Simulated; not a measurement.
# Settings and their price: liquid Cu at 1420 K (187 atoms)

Density of this cell: 7.97 g/cm³. The cell holds 187 atoms: 187 Cu. Its edges and angles: a = 13.530 Å, b = 13.530 Å, c = 13.530 Å, α = 90.0°, β = 90.0°, γ = 90.0°. 187 atoms (187 Cu) placed at random at 7.97 g/cm³, melted at 1920 K for 20 ps at fixed volume with the EAM Cu potential (Mishin et al., Phys. Rev. B 63, 224106 (2001)). Snapshot at the end of a hold of 20 ps at 1420 K and fixed volume. The starting density is a measured one.

Geometry: as built.

Reference run: Kohn-Sham DFT, PBE, PAW (set soft_2), plane waves, cutoff 420 eV, Γ point, methfessel-paxton smearing of 0.15 eV.

| Item | Value |
| --- | --- |
| r.m.s. force component | 0.9083 eV/Å |
| pressure | 1.044 GPa |
| spacing of highest filled and lowest empty level | 0.0854 eV |
| SCF cycles | 12 |
| time | 6.7 min on 8 threads of Arm Neoverse V1, shared host |

Variants, in no order:
A. cutoff 200 eV
B. dispersion D3(BJ)+ATM
C. functional RPBE
D. own harder PAW set (700 eV)
E. functional r2SCAN (500 eV)

**Question.** Rank the variants by how far their forces lie from the reference's, least first.

D, B, C, E, A.

| variant | Δ force, r.m.s. (meV/Å) | share of r.m.s. force (%) |
| --- | --- | --- |
| D. own harder PAW set (700 eV) | 3.79 | 0.418 |
| B. dispersion D3(BJ)+ATM | 6.60 | 0.726 |
| C. functional RPBE | 46.6 | 5.13 |
| E. functional r2SCAN (500 eV) | 75.1 | 8.27 |
| A. cutoff 200 eV | 455 | 50.1 |

The electron count is odd and the run has no spin polarisation, so levels at the top are partly filled by construction.

[Hosts, paths, dates, database ids (printed as entryN), source tags and the programs' standing remarks are cut or masked in the printed files.]
